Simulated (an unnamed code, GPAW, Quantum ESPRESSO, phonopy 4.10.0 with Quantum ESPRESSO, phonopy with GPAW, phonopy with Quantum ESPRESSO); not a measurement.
# SrAl3 (Pm-3m): frozen phonons in the unit cell

Is this structure of SrAl3 (Pm-3m) stable at the zone centre, and do the programs agree?

Method: DFT LDA, scalar-relativistic, plane waves, JTH PAW pseudopotentials (first level), in Quantum ESPRESSO 7.5.

The structure was built from a prototype and need not be the compound's stable phase.

## (1) The starting structure

The structure is cubic, space group Pm-3m (No. 221). Conventional cell: a = 4.647 Å, b = 4.647 Å, c = 4.647 Å, α = 90.00°, β = 90.00°, γ = 90.00°. Sr has 12 Al at 3.29 Å nearest. Al has 4 Sr at 3.29 Å and 8 Al at 3.29 Å nearest. Farther neighbours are not listed.

## (2) A probe with smearing

A cheap run with smearing and empty bands tells whether the crystal has a gap, which sets the smearing width and the k meshes later on.

This step: DFT LDA, scalar-relativistic, plane waves, PAW; PAW set soft_1 (unnamed code).

The input, input.yaml:

```yaml
crystal:
  lattice:
    - [4.64653459, 0.0, 0.0]
    - [0.0, 4.64653459, 0.0]
    - [0.0, 0.0, 4.64653459]
  atoms:
    - { symbol: Sr, position: [0.0, 0.0, 0.0] }
    - { symbol: Al, position: [0.0, 0.5, 0.5] }
    - { symbol: Al, position: [0.5, 0.0, 0.5] }
    - { symbol: Al, position: [0.5, 0.5, 0.0] }
kpoints:
  mp_grid: { grid: [4, 4, 4] }
hamiltonian:
  xc: lda
  pseudopotentials: { kind: paw, paw: { folder: soft_1 }, xc_functional: pbe }
scf:
  occupations: { method: gaussian, width: 0.1 }
output:
  forces: true
  stress: true
  eigenvalues: true
```

Launch:

```
dft run input.yaml --threads 2 --pin off --max-ram 5120MiB --backend cpu --events-out ev --progress --plain --runs-dir out
```

Numbers of over 12 decimals in the logs are rounded to 6 here.

Output:

```text
Engine: dft, x86_64-unknown-linux-gnu
Pseudopotentials: kind: paw
Pseudopotential: Sr, paw, valence charge 10, recommended cutoff 420 eV (normal), soft_1/Sr.paw
Pseudopotential: Al, paw, valence charge 3, recommended cutoff 420 eV (normal), soft_1/Al.paw
Functional definition: SPW92
  exchange = slater_x
  correlation = pw_c
Crystal: 4 atoms, lattice volume = 100.320 Å³
Basis set: ecut = 420 eV, 1935 PW (Γ)
Bands: 14, of which v1, the nominal top of the filled ones, is band 10 counted from 1 (9 counted from 0)
Symmetry: 48 space group operations
Space group: Pm-3m (ITA 221), of the structure as read, at distance tolerance 4.6e-5 Å
k-points: 10 of 64
Non-local potential: Sr, projectors of the file, l = 0: 3, l = 1: 2, l = 2: 2
Non-local potential: Al, projectors of the file, l = 0: 2, l = 1: 2, l = 2: 1
PAW form: soft (Blöchl's): semilocal exchange-correlation on the pseudo side does not see the compensation charge
[...]
E_smearing   = -0.013017  (= −TS)
  E_closure    = -0.000000  (closes the sum)
  Σ components = -4982.765399   (vs F -4982.765399, Δ=0.00e0)
--- Forces (eV/Å), atoms counted from 1 ---
  atom   1  Sr    -0.00000000     0.00000000     0.00000000
  atom   2  Al     0.00000000     0.00000000     0.00000000
  atom   3  Al     0.00000000    -0.00000000    -0.00000000
  atom   4  Al    -0.00000000    -0.00000000     0.00000000
  max |Σ_I F_I| component: 2.88e-31 eV/Å
--- Stress (GPa, compression-positive) ---
       -6.754417       0.000000       0.000000
        0.000000      -6.754417       0.000000
        0.000000       0.000000      -6.754417
  P = ⅓ Tr σ = -6.7544 GPa (-67.544 kbar)
--- Band table (eV; the first three rows and the last of 10) ---
  k-point 0: bands = [... 6 lower, 3.5403, 4.9910, 4.9910, 4.9910, 8.1946, 8.9570, 8.9570, 8.9570]
  k-point 1: bands = [... 6 lower, 3.9458, 5.0321, 5.0321, 6.1644, 7.2497, 7.7246, 7.7246, 9.2039]
  k-point 2: bands = [... 6 lower, 4.8960, 5.0596, 5.0596, 5.5288, 7.2832, 7.2832, 7.8348, 8.5979]
  k-point 9: bands = [... 6 lower, 1.6665, 2.9421, 4.4602, 4.4602, 4.4602, 8.0753, 11.0384, 11.0384]
[key lines of the parts left out:]
SCF converged after 6 iterations
Free energy (F): -4982.765399 eV
Fermi energy:    5.623367 eV
```

Elapsed: 1.5 s, on 2 threads of Intel Xeon Platinum 8488C (Sapphire Rapids), shared host; peak memory 0.35 GiB; 1.8 s of CPU time.

Numbers from this step:

| Quantity | Value |
| --- | --- |
| pressure | -6.754 GPa |
| volume per atom | 25.08 Å³ |
| gap on the k-mesh | 0 eV |

No gap opens on this mesh, so smearing is kept; the start stands at -6.8 GPa.

## (3) Relaxing the cell, Quantum ESPRESSO LDA

A level has its own equilibrium cell, which is sought here; levels that aren't relaxed below take the first one's cell. Plane waves with JTH PAW potentials: the basis doesn't move with the atoms and converges with the cutoff.

This step: DFT LDA, scalar-relativistic, plane waves, JTH PAW pseudopotentials (Quantum ESPRESSO 7.5).

The input, relax.py:

```python
import os
import numpy as np
from ase.io import read, write
from ase.calculators.espresso import Espresso, EspressoProfile
from ase.constraints import FixSymmetry
from ase.optimize import BFGS
from ase.filters import FrechetCellFilter

def calculator(label):
    return Espresso(profile=EspressoProfile(command='mpirun -n 2 pw.x -nk 2', pseudo_dir=os.path.abspath('pseudo')), directory=label,
                    pseudopotentials={'Sr': 'Sr.upf', 'Al': 'Al.upf'}, kpts=(10, 10, 10),
                    input_data=dict(ecutwfc=54.0, ecutrho=270.0, occupations='smearing', smearing='fd', degauss=0.00735, conv_thr=1e-10,
                                    mixing_beta=0.7, electron_maxstep=200, tprnfor=True, tstress=True))

atoms = read('POSCAR')
atoms.set_constraint(FixSymmetry(atoms, symprec=1e-3))
atoms.calc = calculator('relax')
opt = BFGS(FrechetCellFilter(atoms), trajectory='relax.traj')
if not opt.run(fmax=0.002, steps=80):
    raise RuntimeError('relaxation not converged')
print('cell', atoms.cell.cellpar().round(4), 'volume per atom', round(atoms.get_volume() / len(atoms), 4))
```

The input, POSCAR:

```
Sr Al
 1.0000000000000000
     4.6465345899999999    0.0000000000000000    0.0000000000000000
     0.0000000000000000    4.6465345899999999    0.0000000000000000
     0.0000000000000000    0.0000000000000000    4.6465345899999999
 Sr  Al 
   1   3
Direct
  0.0000000000000000  0.0000000000000000  0.0000000000000000
  0.0000000000000000  0.5000000000000000  0.5000000000000000
  0.5000000000000000  0.0000000000000000  0.5000000000000000
  0.5000000000000000  0.5000000000000000  0.0000000000000000
```

Launch:

```
python relax.py
```

Output:

```text
[clock times left out]
Step          Energy          fmax
BFGS:    0    -4974.471061        0.992872
BFGS:    1    -4974.512329        0.947575
BFGS:    2    -4974.853100        0.125603
BFGS:    3    -4974.857259        0.035514
BFGS:    4    -4974.857616        0.000828
cell [ 4.3781  4.3781  4.3781 90.     90.     90.    ] volume per atom 20.9799
```

Step by step:

```csv
step,energy less that of the first step (eV),volume (Å³)
1,0.0000,100.32
2,-0.0413,99.26
3,-0.3820,85.43
4,-0.3862,83.50
5,-0.3866,83.92
```

```csv
"conventional cell, symmetrised",before,after,change
a (Å),4.647,4.378,-5.8 %
b (Å),4.647,4.378,-5.8 %
c (Å),4.647,4.378,-5.8 %
volume (Å³/atom),25.08,20.98,-16.3 %
```

The relaxed structure:

```
CELL_PARAMETERS angstrom
4.37812 0.00000 0.00000
0.00000 4.37812 0.00000
0.00000 0.00000 4.37812
ATOMIC_POSITIONS crystal
Sr 0.00000 0.00000 0.00000
Al 0.00000 0.50000 0.50000
Al 0.50000 0.00000 0.50000
Al 0.50000 0.50000 0.00000
```

Numbers from this step:

```yaml
volume_per_atom: 20.98 Å³
```

The cutoff is raised for this step, since the stress converges more slowly than the forces and a low one would shrink the cell.

## (4) Displaced cells, Quantum ESPRESSO LDA (own cell)

At the zone centre all cells move alike, so single atoms of the unit cell are moved, by 0.02 Å along the few directions that symmetry leaves unlike.

The input, forces.py:

```python
import os
import numpy as np
from ase.io import read, write
from ase.calculators.espresso import Espresso, EspressoProfile
from glob import glob

def calculator(label):
    return Espresso(profile=EspressoProfile(command='mpirun -n 2 pw.x -nk 2', pseudo_dir=os.path.abspath('pseudo')), directory=label,
                    pseudopotentials={'Sr': 'Sr.upf', 'Al': 'Al.upf'}, kpts=(10, 10, 10),
                    input_data=dict(ecutwfc=40.0, ecutrho=200.0, occupations='smearing', smearing='fd', degauss=0.00735, conv_thr=1e-10,
                                    mixing_beta=0.7, electron_maxstep=200, tprnfor=True, tstress=False))

forces = []
for name in sorted(glob('POSCAR-*')):
    atoms = read(name, format='vasp')
    atoms.calc = calculator(name.replace('POSCAR', 'disp'))
    forces.append(atoms.get_forces())
    print(name, 'energy', round(atoms.get_potential_energy(), 6), 'eV  largest force', round(float(abs(forces[-1]).max()), 5), 'eV/A', flush=True)
np.save('forces.npy', np.array(forces))
```

The input, POSCAR:

```
Sr Al
 1.0000000000000000
     4.3781203999999985    0.0000000000000000    0.0000000000000000
     0.0000000000000000    4.3781203999999985    0.0000000000000000
     0.0000000000000000    0.0000000000000000    4.3781203999999985
 Sr  Al 
   1   3
Direct
  0.0000000000000000  0.0000000000000000  0.0000000000000000
  0.0000000000000000  0.5000000000000000  0.5000000000000000
  0.5000000000000000  0.0000000000000000  0.5000000000000000
  0.5000000000000000  0.5000000000000000  0.0000000000000000
```

The input, displace.py:

```python
import phonopy
from phonopy.interface.calculator import read_crystal_structure, write_supercells_with_displacements

cell, info = read_crystal_structure('POSCAR', interface_mode='vasp')
ph = phonopy.Phonopy(cell, supercell_matrix=[1, 1, 1], primitive_matrix='P')
ph.generate_displacements(distance=0.02)
write_supercells_with_displacements('vasp', ph.supercell, ph.supercells_with_displacements)
ph.save('phonopy_disp.yaml')
print(len(ph.supercells_with_displacements), 'displaced supercells of', len(ph.supercell), 'atoms')
```

Launch:

```
python displace.py
python forces.py
```

Output:

```text
POSCAR-001 energy -4974.852163 eV  largest force 0.16115 eV/A
POSCAR-002 energy -4974.853344 eV  largest force 0.05304 eV/A
```

The largest force components lie between 0.053 and 0.16 eV/Å. The forces are taken at 40 Ry, well under the cutoff of the relaxation, so they carry a larger basis error.

## (5) From forces to phonons, Quantum ESPRESSO LDA (own cell)

Forces over shifts give the constants, symmetry fills in the rest, and the drift of the forces is removed so that the acoustic modes vanish at Γ.

The input, phonons.py:

```python
import numpy as np
import phonopy

ph = phonopy.load('phonopy_disp.yaml', produce_fc=False, is_nac=False)
f = np.load('forces.npy')
ph.forces = f - f.mean(axis=1, keepdims=True)
ph.produce_force_constants()
ph.symmetrize_force_constants()
ph.run_qpoints([[0, 0, 0]])
print('THz', np.round(ph.qpoints.frequencies[0], 3))
ph.set_irreps([0, 0, 0], degeneracy_tolerance=0.05)
ph.show_irreps()
```

Launch:

```
python phonons.py
```

Output:

```text
THz [-0.    -0.     0.     2.593  2.593  2.593  5.696  5.696  5.696  7.463
  7.463  7.463]

-------------------------------
  Irreducible representations
-------------------------------
q-point: [0. 0. 0.]
Point group: m-3m
Point group at q-point: m-3m

Original rotation matrices:

     1         2         3         4         5         6
 --------  --------  --------  --------  --------  --------
  1  0  0  -1  0  0   0 -1  0   0  1  0  -1  0  0   1  0  0
  0  1  0   0 -1  0   1  0  0  -1  0  0   0 -1  0   0  1  0
  0  0  1   0  0 -1   0  0  1   0  0 -1   0  0  1   0  0 -1

     7         8         9        10        11        12
 --------  --------  --------  --------  --------  --------
  0  1  0   0 -1  0   1  0  0  -1  0  0   0 -1  0   0  1  0
 -1  0  0   1  0  0   0 -1  0   0  1  0  -1  0  0   1  0  0
  0  0  1   0  0 -1   0  0 -1   0  0  1   0  0 -1   0  0  1

    13        14        15        16        17        18
 --------  --------  --------  --------  --------  --------
 -1  0  0   1  0  0   0  1  0   0 -1  0   0  0  1   0  0 -1
  0  1  0   0 -1  0   1  0  0  -1  0  0   1  0  0  -1  0  0
  0  0 -1   0  0  1   0  0 -1   0  0  1   0  1  0   0 -1  0

    19        20        21        22        23        24
 --------  --------  --------  --------  --------  --------
  0  0  1   0  0 -1   0  0  1   0  0 -1   0  0  1   0  0 -1
  0 -1  0   0  1  0  -1  0  0   1  0  0   0  1  0   0 -1  0
  1  0  0  -1  0  0   0 -1  0   0  1  0  -1  0  0   1  0  0

    25        26        27        28        29        30
 --------  --------  --------  --------  --------  --------
  0  0 -1   0  0  1   0  0 -1   0  0  1   0  0 -1   0  0  1
  1  0  0  -1  0  0   0 -1  0   0  1  0  -1  0  0   1  0  0
  0 -1  0   0  1  0  -1  0  0   1  0  0   0  1  0   0 -1  0

    31        32        33        34        35        36
 --------  --------  --------  --------  --------  --------
  0  0 -1   0  0  1   0  1  0   0 -1  0   1  0  0  -1  0  0
[...]
37        38        39        40        41        42
 --------  --------  --------  --------  --------  --------
[...]
43        44        45        46        47        48
 --------  --------  --------  --------  --------  --------
[...]
Transformation matrix:

 1.000  0.000  0.000
 0.000  1.000  0.000
 0.000  0.000  1.000

Rotation matrices after transformation matrix:

     E         i        C4        S4       C4^2       sgh
 --------  --------  --------  --------  --------  --------
[...]
C4        S4       C4^2       sgh       C2        sgd
 --------  --------  --------  --------  --------  --------
[...]
C4^2       sgh       C2        sgd       C3        S6
 --------  --------  --------  --------  --------  --------
[...]
C2        sgd       C3        S6        C4        S4
 --------  --------  --------  --------  --------  --------
[...]
C3        S6        C2        sgd       C3        S6
 --------  --------  --------  --------  --------  --------
[...]
C4        S4        C3        S6        C4        S4
 --------  --------  --------  --------  --------  --------
[...]
0  1  0   0 -1  0   0  0  1   0  0 -1   0  0  1   0  0 -1
  1  0  0  -1  0  0   1  0  0  -1  0  0   0 -1  0   0  1  0

    C3        S6        C2        sgd       C3        S6
 --------  --------  --------  --------  --------  --------
  0 -1  0   0  1  0  -1  0  0   1  0  0   0 -1  0   0  1  0
  0  0  1   0  0 -1   0  0  1   0  0 -1   0  0 -1   0  0  1
 -1  0  0   1  0  0   0  1  0   0 -1  0   1  0  0  -1  0  0

    C2        sgd       C3        S6        C4        S4
 --------  --------  --------  --------  --------  --------
 -1  0  0   1  0  0   0  1  0   0 -1  0   1  0  0  -1  0  0
  0  0 -1   0  0  1   0  0 -1   0  0  1   0  0 -1   0  0  1
  0 -1  0   0  1  0  -1  0  0   1  0  0   0  1  0   0 -1  0

Character table:

  1 (  -0.000): T1u
    ( 3,   0.0) ( 3, 180.0) ( 1,   0.0) ( 1, 180.0) ( 1, 180.0) ( 1,   0.0)
    ( 1,   0.0) ( 1, 180.0) ( 1, 180.0) ( 1,   0.0) ( 1, 180.0) ( 1,   0.0)
    ( 1, 180.0) ( 1,   0.0) ( 1, 180.0) ( 1,   0.0) ( 0,   0.0) ( 0,   0.0)
    ( 1, 180.0) ( 1,   0.0) ( 0,   0.0) ( 0,   0.0) ( 1,   0.0) ( 1, 180.0)
    ( 0,   0.0) ( 0,   0.0) ( 1, 180.0) ( 1,   0.0) ( 0,   0.0) ( 0,   0.0)
    ( 1,   0.0) ( 1, 180.0) ( 0,   0.0) ( 0,   0.0) ( 1,   0.0) ( 1, 180.0)
    ( 0,   0.0) ( 0,   0.0) ( 1, 180.0) ( 1,   0.0) ( 0,   0.0) ( 0,   0.0)
    ( 1, 180.0) ( 1,   0.0) ( 0,   0.0) ( 0,   0.0) ( 1,   0.0) ( 1, 180.0)

  4 (   2.593): T1u
    ( 3,   0.0) ( 3, 180.0) ( 1,   0.0) ( 1, 180.0) ( 1, 180.0) ( 1,   0.0)
    ( 1,   0.0) ( 1, 180.0) ( 1, 180.0) ( 1,   0.0) ( 1, 180.0) ( 1,   0.0)
    ( 1, 180.0) ( 1,   0.0) ( 1, 180.0) ( 1,   0.0) ( 0,   0.0) ( 0,   0.0)
    ( 1, 180.0) ( 1,   0.0) ( 0,   0.0) ( 0,   0.0) ( 1,   0.0) ( 1, 180.0)
    ( 0,   0.0) ( 0,   0.0) ( 1, 180.0) ( 1,   0.0) ( 0,   0.0) ( 0,   0.0)
    ( 1,   0.0) ( 1, 180.0) ( 0,   0.0) ( 0,   0.0) ( 1,   0.0) ( 1, 180.0)
    ( 0,   0.0) ( 0,   0.0) ( 1, 180.0) ( 1,   0.0) ( 0,   0.0) ( 0,   0.0)
    ( 1, 180.0) ( 1,   0.0) ( 0,   0.0) ( 0,   0.0) ( 1,   0.0) ( 1, 180.0)

  7 (   5.696): T2u
[...]
10 (   7.463): T1u
    ( 3,   0.0) ( 3, 180.0) ( 1,   0.0) ( 1, 180.0) ( 1, 180.0) ( 1,   0.0)
    ( 1,   0.0) ( 1, 180.0) ( 1, 180.0) ( 1,   0.0) ( 1, 180.0) ( 1,   0.0)
    ( 1, 180.0) ( 1,   0.0) ( 1, 180.0) ( 1,   0.0) ( 0,   0.0) ( 0,   0.0)
    ( 1, 180.0) ( 1,   0.0) ( 0,   0.0) ( 0,   0.0) ( 1,   0.0) ( 1, 180.0)
    ( 0,   0.0) ( 0,   0.0) ( 1, 180.0) ( 1,   0.0) ( 0,   0.0) ( 0,   0.0)
    ( 1,   0.0) ( 1, 180.0) ( 0,   0.0) ( 0,   0.0) ( 1,   0.0) ( 1, 180.0)
    ( 0,   0.0) ( 0,   0.0) ( 1, 180.0) ( 1,   0.0) ( 0,   0.0) ( 0,   0.0)
    ( 1, 180.0) ( 1,   0.0) ( 0,   0.0) ( 0,   0.0) ( 1,   0.0) ( 1, 180.0)
```

Numbers from this step:

```yaml
highest_optical_zone_centre_mode_no_lo_to_term: 248.9 cm⁻¹
lowest_optical_zone_centre_mode: 86.48 cm⁻¹
```

No LO-TO term; unit eigenvectors of the mass-weighted matrix. Modes at Γ, with each element's share of the kinetic energy:

```csv
mode,frequency (cm⁻¹),symmetry,Sr %,Al %
1,0.0,T1u,52,48
2,0.0,T1u,52,48
3,0.0,T1u,52,48
4,86.5,T1u,9,91
5,86.5,T1u,9,91
6,86.5,T1u,9,91
7,190.0,T2u,0,100
8,190.0,T2u,0,100
9,190.0,T2u,0,100
10,248.9,T1u,39,61
11,248.9,T1u,39,61
12,248.9,T1u,39,61
```

Displacements in mode 4 (86.5 cm⁻¹), the largest set to 1:
```
Sr1  0.02  0.09 -0.18
Al2 -0.09  0.10 -0.21
Al3  0.02 -0.48 -0.21
Al4  0.02  0.10  1.00
```

Displacements in mode 12 (248.9 cm⁻¹), the largest set to 1:
```
Sr1  0.00  0.00  0.63
Al2  0.00  0.00 -1.00
Al3  0.00  0.00 -1.00
Al4  0.00  0.00 -0.05
```

The lowest optical mode at Γ lies at 86 cm⁻¹.

## (6) The level's own cell, GPAW LDA

A level has its own equilibrium cell, which is sought here; levels that aren't relaxed below take the first one's cell. Plane waves don't move with the atoms and converge with the cutoff; the PAW setups add fixed atomic parts.

This step: DFT LDA, scalar-relativistic, plane waves, GPAW PAW setups (GPAW 26.7.0).

The input, relax.py:

```python
import os
import numpy as np
from ase.io import read, write
from gpaw import GPAW, PW, FermiDirac
from ase.constraints import FixSymmetry
from ase.optimize import BFGS
from ase.filters import FrechetCellFilter

def calculator(label):
    return GPAW(mode=PW(650), xc='LDA', kpts={'size': (10, 10, 10), 'gamma': True}, occupations=FermiDirac(0.1),
                convergence={'forces': 1e-4, 'density': 1e-7}, maxiter=200, txt=label + '.txt')

atoms = read('POSCAR')
atoms.set_constraint(FixSymmetry(atoms, symprec=1e-3))
atoms.calc = calculator('relax')
opt = BFGS(FrechetCellFilter(atoms), trajectory='relax.traj')
if not opt.run(fmax=0.002, steps=80):
    raise RuntimeError('relaxation not converged')
print('cell', atoms.cell.cellpar().round(4), 'volume per atom', round(atoms.get_volume() / len(atoms), 4))
```

POSCAR is that of step 4.

Launch:

```
mpirun -n 2 gpaw python relax.py
```

Output:

```text
[clock times left out]
Step          Energy          fmax
BFGS:    0      -14.669317        0.066009
BFGS:    1      -14.669500        0.060841
BFGS:    2      -14.670574        0.000707
cell [ 4.3913  4.3913  4.3913 90.     90.     90.    ] volume per atom 21.1703
cell [ 4.3913  4.3913  4.3913 90.     90.     90.    ] volume per atom 21.1703
```

Step by step:

```csv
step,energy less that of the first step (eV),volume (Å³)
1,0.0000,83.92
2,-0.0002,83.98
3,-0.0013,84.68
```

```csv
"conventional cell, symmetrised",before,after,change
a (Å),4.378,4.391,+0.3 %
b (Å),4.378,4.391,+0.3 %
c (Å),4.378,4.391,+0.3 %
volume (Å³/atom),20.98,21.17,+0.9 %
```

Final coordinates:

```cif
data_structure
_symmetry_space_group_name_H-M 'P 1'
_symmetry_Int_Tables_number 1
_cell_length_a 4.3913
_cell_length_b 4.3913
_cell_length_c 4.3913
_cell_angle_alpha 90.000
_cell_angle_beta 90.000
_cell_angle_gamma 90.000
_cell_volume 84.68
loop_
_atom_site_label
_atom_site_type_symbol
_atom_site_fract_x
_atom_site_fract_y
_atom_site_fract_z
_atom_site_occupancy
Sr1 Sr 0.00000 0.00000 0.00000 1
Al2 Al 0.00000 0.50000 0.50000 1
Al3 Al 0.50000 0.00000 0.50000 1
Al4 Al 0.50000 0.50000 0.00000 1
```

Numbers from this step:

- volume per atom: 21.17 Å³

Its volume is 0.9 % above that of the first level. The cutoff is raised for this step, since the stress converges more slowly than the forces and a low one would shrink the cell.

## (7) Forces on displaced atoms, GPAW LDA (own cell)

The input, forces.py:

```python
import os
import numpy as np
from ase.io import read, write
from gpaw import GPAW, PW, FermiDirac
from glob import glob
from ase.parallel import parprint, world

def calculator(label):
    return GPAW(mode=PW(500), xc='LDA', kpts={'size': (10, 10, 10), 'gamma': True}, occupations=FermiDirac(0.1),
                convergence={'forces': 1e-4, 'density': 1e-7}, maxiter=200, txt=label + '.txt')

forces = []
for name in sorted(glob('POSCAR-*')):
    atoms = read(name, format='vasp')
    atoms.calc = calculator(name.replace('POSCAR', 'disp'))
    forces.append(atoms.get_forces())
    parprint(name, 'energy', round(atoms.get_potential_energy(), 6), 'eV  largest force', round(float(abs(forces[-1]).max()), 5), 'eV/A', flush=True)
if world.rank == 0:
    np.save('forces.npy', np.array(forces))
```

The input, POSCAR:

```
Sr Al
 1.0000000000000000
     4.3913226999999981    0.0000000000000000    0.0000000000000000
     0.0000000000000000    4.3913226999999981    0.0000000000000000
     0.0000000000000000    0.0000000000000000    4.3913226999999981
 Sr  Al 
   1   3
Direct
  0.0000000000000000  0.0000000000000000  0.0000000000000000
  0.0000000000000000  0.5000000000000000  0.5000000000000000
  0.5000000000000000  0.0000000000000000  0.5000000000000000
  0.5000000000000000  0.5000000000000000  0.0000000000000000
```

displace.py is that of step 4.

Launch:

```
python displace.py
mpirun -n 2 gpaw python forces.py
```

Output:

```text
POSCAR-001 energy -14.635896 eV  largest force 0.15946 eV/A
POSCAR-002 energy -14.637079 eV  largest force 0.05273 eV/A
```

Worked out from the results:

```
net force left over, by displaced cell : 0, 0 eV/Å
```

The largest force components lie between 0.053 and 0.16 eV/Å.

[end of part 1 of 2]

[Host names and launcher messages were left out of these logs when they were recorded.]

[Logs are printed without paths, hosts, clocks, repeated set-up lines and the standing remarks that a program may print on its own settings, such as how far it seeks lower states.]

[Hosts, paths, dates, database ids (printed as entryN), source tags and the programs' standing remarks are cut or masked in the printed files.]
